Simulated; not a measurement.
Entries from a set of simulations; values are calculated unless marked as measured.

Lattice dynamics of Li2TeH2O (built on the sites of a database entry of LiHO). Symmetry: P4mm, No. 99, tetragonal system. The conventional cell has a = 4.245 Å, b = 4.245 Å, c = 4.281 Å, α = 90.00°, β = 90.00°, γ = 90.00°. Nearest to Li lie 2 O at 2.14 Å and 4 H at 2.25 to 2.48 Å and 2 Te at 2.81 Å. Nearest to H lie 1 O at 0.98 Å. H has 1 Te at 1.69 Å nearest. Nearest to O lie 1 H at 0.98 Å and 4 Li at 2.14 Å. Nearest to Te lie 2 H at 1.69 to 2.59 Å and 4 Li at 2.81 Å. Farther neighbours and most contacts between anions are not listed. The calculation used DFT PBEsol, scalar-relativistic, plane waves, PAW, with cutoff 420 eV, 8×8×8 k-mesh, 4×4×4 q-mesh, Gaussian occupations, smearing width 0.01 eV in one of its runs. The space group after relaxation (within 0.01 Å) is P4mm and the volume per atom is 12.9 Å³. The gap on the k-mesh is 0.185 eV and the highest optical mode at the zone centre (no LO-TO term) is 3564 cm⁻¹. The lowest optical zone-centre mode is -312 cm⁻¹ and the lowest mode on the q mesh (acoustic modes at Γ apart) is -314 cm⁻¹. The highest frequency on the path or at a solved wavevector is 3565 cm⁻¹ and for “imaginary modes on the 4×4×4 q mesh” the answer is yes. It took 5 runs, 6.2 min in all on 8 threads of AMD EPYC 9R45, shared host (the runs of this entry). Modes are clearly imaginary (beyond 10i cm⁻¹) at 18 of the 18 irreducible wavevectors, most at q = (-0.5, -0.5, 0) (314.1i cm⁻¹), so this structure is not a minimum of the energy. Without the field, the optical modes at Γ span -312 to 3564 cm⁻¹ (negative means imaginary). The structure was built from a prototype and need not be the compound's stable phase. The program's warnings: eigensolver not converged, phonon interpolation lacks quadrupole term and vibrations at or below zero. The program warns that the interpolation holds no quadrupole term, so branches close to Γ can be off in this crystal. Spin-orbit coupling is left out, which can matter for the heavy elements here. A phonon run warned that its eigensolver left some bands unconverged in a pass. The starting cell was built on a prototype and not taken from a measurement, so the phase need not exist. These are harmonic frequencies at zero temperature: anharmonic shifts, linewidths and thermal expansion are left out.

[Hosts, paths, dates, database ids (printed as entryN), source tags and the programs' standing remarks are cut or masked in the printed files.]
